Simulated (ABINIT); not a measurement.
# AlH3 (Pm-3m): from the cell to the phonon bands, part 2 of 7

How does AlH3 (Pm-3m) vibrate, and is this structure a minimum?

ABINIT 10.8.3; DFT LDA, scalar-relativistic, plane waves, PseudoDojo stringent norm-conserving pseudopotentials.

So far. Step 5 (Relaxation): The volume changes by +0.3 % in this run and stands -26.5 % from the first cell. The relaxed cell has a = 3.387 Å (conventional setting).

The structure was built from a prototype and need not be the compound's stable phase.

## Step 7: Zone-centre response

At q = 0 one unit cell holds all displacements. The response is solved for single atoms along the cell's directions, and symmetry skips those that follow from others. The crystal is treated as a metal, which screens a static field, so no field response is asked.

dfpt_gamma.abi reads:

```

# common to the responses
getwfk_filepath "gso_WFK"
kptopt 2
nqpt 1
qpt 0.0 0.0 0.0
asr 0
chneut 0

# displacements
rfphon 1
rfatpol 1 4
rfdir 1 1 1
tolvrs 1.0d-10
prtwf 0

# basis, mesh and filling
ecut 31.0
ngkpt 8 8 8
nshiftk 1
shiftk 0.0 0.0 0.0
istwfk *1
occopt 3
tsmear 0.01
nband 8
nstep 100
diemac 1000000.0
prtebands 0
prtgsr 0
useylm 1

# cell and atoms
acell 6.400742674 6.400742674 6.400742674
rprim 
    1.0 0.0 0.0
    0.0 1.0 0.0
    0.0 0.0 1.0
ntypat 2
znucl 13 1
natom 4
typat 1 2 2 2
xred 
    0.0 0.0 0.0
    0.5 0.0 0.0
    0.0 0.5 0.0
    0.0 0.0 0.5
pp_dirpath "./pseudo"
pseudos "Al.upf, H.upf"
```

Command:

```
$ OMP_NUM_THREADS=1 mpirun -n 2 abinit dfpt_gamma.abi > dfpt_gamma.log
```

Numbers of over 12 decimals in the logs are rounded to 6 here.

dfpt_gamma.abo, the main output file:

```text
[banners, grids, parts of the stress and lines that vanish by symmetry left out]
- input  file    -> dfpt_gamma.abi
- output file    -> dfpt_gamma.abo
- root for input  files -> dfpt_gammai
- root for output files -> dfpt_gammao

 Symmetries : space group Pm -3 m (#221); Bravais cP (primitive cubic)
================================================================================
 Values of the parameters that define the memory need of the present run (RF).
     intxc =       0      iscf =       7    lmnmax =      18     lnmax =       6
     mgfft =      36  mpssoang =       3    mqgrid =    3001     natom =       4
  nloc_mem =       1    nspden =       1   nspinor =       1    nsppol =       1
      nsym =      48    n1xccc =    2501    ntypat =       2    occopt =       3
   xclevel =       1
-    mband =           8        mffmem =           1         mkmem =         130
-   mkqmem =         130        mk1mem =         130           mpw =        2192
      nfft =       46656          nkpt =         260
- my_mband =           8
================================================================================
================================================================================

--------------------------------------------------------------------------------
------------- Echo of variables that govern the present computation ------------
--------------------------------------------------------------------------------
-
- outvars: echo of selected default values
-   iomode0 =  0 , fftalg0 =312 , wfoptalg0 =  0
-
- outvars: echo of global parameters not present in the input file
-  max_nthreads =    1
-
 -outvars: echo values of preprocessed input variables
 [... echo left out ...]
================================================================================

 chkinp: Checking input parameters for consistency.

[...]
== DATASET  1 ==================================================================
-   mpi_nproc: 2, omp_nthreads: 1 (-1 if OMP is not activated)

--- !DatasetInfo
iteration_state: {dtset: 1, }
dimensions: {natom: 4, nkpt: 260, mband: 8, nsppol: 1, nspinor: 1, nspden: 1, mpw: 2192, }
cutoff_energies: {ecut:  31.0, pawecutdg:  -1.0, }
electrons: {nelect:   6.00000000E+00, charge:   0.00000000E+00, occopt:   3.00000000E+00, tsmear:   1.00000000E-02, }
meta: {optdriver: 1, rfphon: 1, }
...

 mkfilename: getwfk from: gso_WFK

 Real(R)+Recip(G) space primitive vectors, cartesian coordinates (Bohr,Bohr^-1):
 R(1)=  6.4007427  0.0000000  0.0000000  G(1)=  0.1562319  0.0000000  0.0000000
 R(2)=  0.0000000  6.4007427  0.0000000  G(2)=  0.0000000  0.1562319  0.0000000
 R(3)=  0.0000000  0.0000000  6.4007427  G(3)=  0.0000000  0.0000000  0.1562319
 Unit cell volume ucvol=  2.6223527E+02 bohr^3
 Angles (23,13,12)=  9.00000000E+01  9.00000000E+01  9.00000000E+01 degrees
 setup1 : take into account q-point for computing boxcut.

 getcut: wavevector=  0.0000  0.0000  0.0000  ngfft=  36  36  36
         ecut(hartree)=     31.000   => boxcut(ratio)=   2.24402

 getcut : COMMENT -
  Note that boxcut > 2.2 ; recall that boxcut=Gcut(box)/Gcut(sphere) = 2
  is sufficient for exact treatment of convolution.
  Such a large boxcut is a waste : you could raise ecut
  e.g. ecut=   39.025999 Hartrees makes boxcut=2

--- Pseudopotential description ------------------------------------------------
- pspini: atom type   1  psp file is ./pseudo/Al.upf

- pspini: atom type   2  psp file is ./pseudo/H.upf

   9.82552456E+00                                ecore*ucvol(ha*bohr**3)
--------------------------------------------------------------------------------

 ==>  initialize data related to q vector <==

 The list of irreducible perturbations for this q vector is:
    1)    idir= 1    ipert=   1
    2)    idir= 1    ipert=   2
    3)    idir= 2    ipert=   2

[...]
The perturbation idir=   2  ipert=   1 is
 symmetric of a previously calculated perturbation.
 So, its SCF calculation is not needed.

 The perturbation idir=   3  ipert=   1 is
 symmetric of a previously calculated perturbation.
 So, its SCF calculation is not needed.

 The perturbation idir=   3  ipert=   2 is
 symmetric of a previously calculated perturbation.
 So, its SCF calculation is not needed.

 The perturbation idir=   1  ipert=   3 is
 symmetric of a previously calculated perturbation.
 So, its SCF calculation is not needed.

[...]
The perturbation idir=   2  ipert=   4 is
 symmetric of a previously calculated perturbation.
 So, its SCF calculation is not needed.

 The perturbation idir=   3  ipert=   4 is
 symmetric of a previously calculated perturbation.
 So, its SCF calculation is not needed.

--------------------------------------------------------------------------------
 Perturbation wavevector (in red.coord.)   0.000000  0.000000  0.000000
 Perturbation : displacement of atom   1   along direction   1
 Found     8 symmetries that leave the perturbation invariant.

[...]
dfpt_looppert : total number of electrons, from k and k+q
  fully or partially occupied states are    6.000000E+00 and    6.000000E+00.
 Initialisation of the first-order wave-functions :
  ireadwf=   0

--- !BeginCycle
iteration_state: {dtset: 1, }
solver: {iscf: 7, nstep: 100, nline: 4, wfoptalg: 0, }
tolerances: {tolvrs: 1.00E-10, }
...

     iter   2DEtotal(Ha)        deltaE(Ha) residm    vres2
-ETOT  1   4.083911     -2.364E+01 5.320E-01 7.042E+02
 ETOT  2   3.878639     -2.053E-01 5.434E-03 9.360E+00
 ETOT  3   3.877712     -9.277E-04 4.196E-05 9.173E-01
 ETOT  4   3.877608     -1.033E-04 3.665E-06 1.352E-02
 ETOT  5   3.877607     -1.325E-06 8.382E-08 3.549E-05
[...]
At SCF step    8       vres2   =  2.36E-12 < tolvrs=  1.00E-10 =>converged.
[...]
Mean square residual over all n,k,spin=   61.739E-17; max=  78.380E-15

 Thirteen components of 2nd-order total energy (hartree) are
 1,2,3: 0th-order hamiltonian combined with 1st-order wavefunctions
     kin0=   1.97858269E+01 eigvalue=   9.97396702E-01  local=  -1.37162578E+01
 4,5,6: 1st-order hamiltonian combined with 1st and 0th-order wfs
 loc psp =  -1.05382839E+01  Hartree=   3.87974466E+00     xc=  -1.65218026E+00
 note that "loc psp" includes a xc core correction that could be resolved
 7,8,9: eventually, occupation + non-local contributions
    edocc=   1.61195325E+00     enl0=   1.29352311E+01   enl1=  -3.71451452E+01
 1-9 gives the relaxation energy (to be shifted if some occ is /=2.0)
   erelax=  -2.38417146E+01
 10,11,12 Non-relaxation  contributions : frozen-wavefunctions and Ewald
 fr.local=  -8.27890549E+00 fr.nonlo=   3.11130790E+01  Ewald=   5.88980276E+00
 13,14 Frozen wf xc core corrections (1) and (2)
 frxc 1  =  -3.94943329E+00  frxc 2 =   2.94477857E+00
 Resulting in :
 2DEtotal=    0.3877606913E+01 Ha. Also 2DEtotal=    0.105515059418E+03 eV
    (2DErelax=   -2.3841714594E+01 Ha. 2DEnonrelax=    2.7719321507E+01 Ha)
    (  non-var. 2DEtotal :    3.8776069326E+00 Ha)

[...]
Perturbation wavevector (in red.coord.)   0.000000  0.000000  0.000000
 Perturbation : displacement of atom   2   along direction   1
 Found     8 symmetries that leave the perturbation invariant.

[...]
dfpt_looppert : total number of electrons, from k and k+q
  fully or partially occupied states are    6.000000E+00 and    6.000000E+00.
 Initialisation of the first-order wave-functions :
  ireadwf=   0

--- !BeginCycle
iteration_state: {dtset: 1, }
solver: {iscf: 7, nstep: 100, nline: 4, wfoptalg: 0, }
tolerances: {tolvrs: 1.00E-10, }
...

     iter   2DEtotal(Ha)        deltaE(Ha) residm    vres2
-ETOT  1   6.628732     -4.794E+01 4.073E-01 3.500E+03
[...]
At SCF step    8       vres2   =  1.75E-11 < tolvrs=  1.00E-10 =>converged.
[...]
Mean square residual over all n,k,spin=   14.243E-16; max=  85.216E-15

 Thirteen components of 2nd-order total energy (hartree) are
 1,2,3: 0th-order hamiltonian combined with 1st-order wavefunctions
     kin0=   4.41721585E+01 eigvalue=   1.41488201E+00  local=  -1.10398623E+01
 4,5,6: 1st-order hamiltonian combined with 1st and 0th-order wfs
 loc psp =  -7.18791164E+01  Hartree=   1.49421672E+01     xc=  -7.47644075E+00
 note that "loc psp" includes a xc core correction that could be resolved
 7,8,9: eventually, occupation + non-local contributions
    edocc=   7.37737905E+00     enl0=  -2.49138357E-01   enl1=  -2.64031740E+01
 1-9 gives the relaxation energy (to be shifted if some occ is /=2.0)
   erelax=  -4.91411450E+01
 10,11,12 Non-relaxation  contributions : frozen-wavefunctions and Ewald
 fr.local=   2.41062963E+01 fr.nonlo=   1.17354432E+01  Ewald=   1.87256090E+01
 13,14 Frozen wf xc core corrections (1) and (2)
 frxc 1  =   0.00000000E+00  frxc 2 =   0.00000000E+00
 Resulting in :
 2DEtotal=    0.5426203564E+01 Ha. Also 2DEtotal=    0.147654521029E+03 eV
    (2DErelax=   -4.9141145035E+01 Ha. 2DEnonrelax=    5.4567348599E+01 Ha)
    (  non-var. 2DEtotal :    5.4262034025E+00 Ha)

[...]
Perturbation wavevector (in red.coord.)   0.000000  0.000000  0.000000
 Perturbation : displacement of atom   2   along direction   2
 Found     4 symmetries that leave the perturbation invariant.

--------------------------------------------------------------------------------

--------------------------------------------------------------------------------

 dfpt_looppert : total number of electrons, from k and k+q
  fully or partially occupied states are    6.000000E+00 and    6.000000E+00.
 Initialisation of the first-order wave-functions :
  ireadwf=   0

--- !BeginCycle
iteration_state: {dtset: 1, }
solver: {iscf: 7, nstep: 100, nline: 4, wfoptalg: 0, }
tolerances: {tolvrs: 1.00E-10, }
...

     iter   2DEtotal(Ha)        deltaE(Ha) residm    vres2
-ETOT  1  0.658318     -4.398E+01 1.691E-01 6.240E+02
[...]
ETOT  7  0.491531     -4.534E-11 2.383E-11 3.055E-09
 ETOT  8  0.491531     -1.350E-12 3.800E-13 2.474E-11

 At SCF step    8       vres2   =  2.47E-11 < tolvrs=  1.00E-10 =>converged.
[...]
Mean square residual over all n,k,spin=   20.175E-16; max=  37.997E-14

 Thirteen components of 2nd-order total energy (hartree) are
 1,2,3: 0th-order hamiltonian combined with 1st-order wavefunctions
     kin0=   4.45987509E+01 eigvalue=   1.47220500E+00  local=  -9.98080820E+00
 4,5,6: 1st-order hamiltonian combined with 1st and 0th-order wfs
 loc psp =  -6.30396595E+01  Hartree=   1.00817750E+01     xc=  -5.93596114E+00
 note that "loc psp" includes a xc core correction that could be resolved
 7,8,9: eventually, occupation + non-local contributions
    edocc=   4.31740517E+00     enl0=  -4.06908113E-01   enl1=  -2.52532580E+01
 1-9 gives the relaxation energy (to be shifted if some occ is /=2.0)
   erelax=  -4.41464589E+01
 10,11,12 Non-relaxation  contributions : frozen-wavefunctions and Ewald
 fr.local=   3.58101739E+01 fr.nonlo=   1.32824517E+01  Ewald=  -4.45463555E+00
 13,14 Frozen wf xc core corrections (1) and (2)
 frxc 1  =   0.00000000E+00  frxc 2 =   0.00000000E+00
 Resulting in :
 2DEtotal=    0.4915311330E+00 Ha. Also 2DEtotal=    0.133752435130E+02 eV
    (2DErelax=   -4.4146458945E+01 Ha. 2DEnonrelax=    4.4637990078E+01 Ha)
    (  non-var. 2DEtotal :    4.9153129873E-01 Ha)

[...]
---- first-order wavefunction calculations are completed ----

 ==> Compute Derivative Database <==

 [... matrices left out ...]
  Phonon wavevector (reduced coordinates) :  0.00000  0.00000  0.00000
 Phonon energies in Hartree :
  -9.225129E-06 -9.225129E-06 -9.225129E-06  2.196476E-03  2.196476E-03
   2.196476E-03  2.558501E-03  2.558501E-03  2.558501E-03  8.700443E-03
   8.700443E-03  8.700443E-03
 Phonon frequencies in cm-1    :
- -2.024682E+00 -2.024682E+00 -2.024682E+00  4.820708E+02  4.820708E+02
-  4.820708E+02  5.615261E+02  5.615261E+02  5.615261E+02  1.909527E+03
-  1.909527E+03  1.909527E+03

== END DATASET(S) ==============================================================
================================================================================

 -outvars: echo values of variables after computation
            acell      6.4007426740E+00  6.4007426740E+00  6.4007426740E+00 Bohr
           etotal      4.9153113304E-01
            fcart      0.0000000000E+00  0.0000000000E+00  0.0000000000E+00
           strten      0.0000000000E+00  0.0000000000E+00  0.0000000000E+00
================================================================================
```

Run time: 81 s. Hardware: 2 MPI ranks of Intel Xeon at 2.70GHz, shared host; 2.7 min of CPU time.

Numbers from this step:

* largest acoustic frequency at the zone centre before the sum rule: -2.02 cm⁻¹
* highest optical zone-centre mode (no LO-TO term): 1910 cm⁻¹
* lowest optical zone-centre mode: 482.1 cm⁻¹

The acoustic modes at Γ come out as far as 2.0 cm⁻¹ from zero, where they should vanish, a small numerical error.

(Part 2 of 7 ends here.)

[Host names and launcher messages were left out of these logs when they were recorded.]

[Logs are printed without paths, hosts, clocks, repeated set-up lines and the standing remarks that a program may print on its own settings, such as how far it seeks lower states.]

[Hosts, paths, dates, database ids (printed as entryN), source tags and the programs' standing remarks are cut or masked in the printed files.]
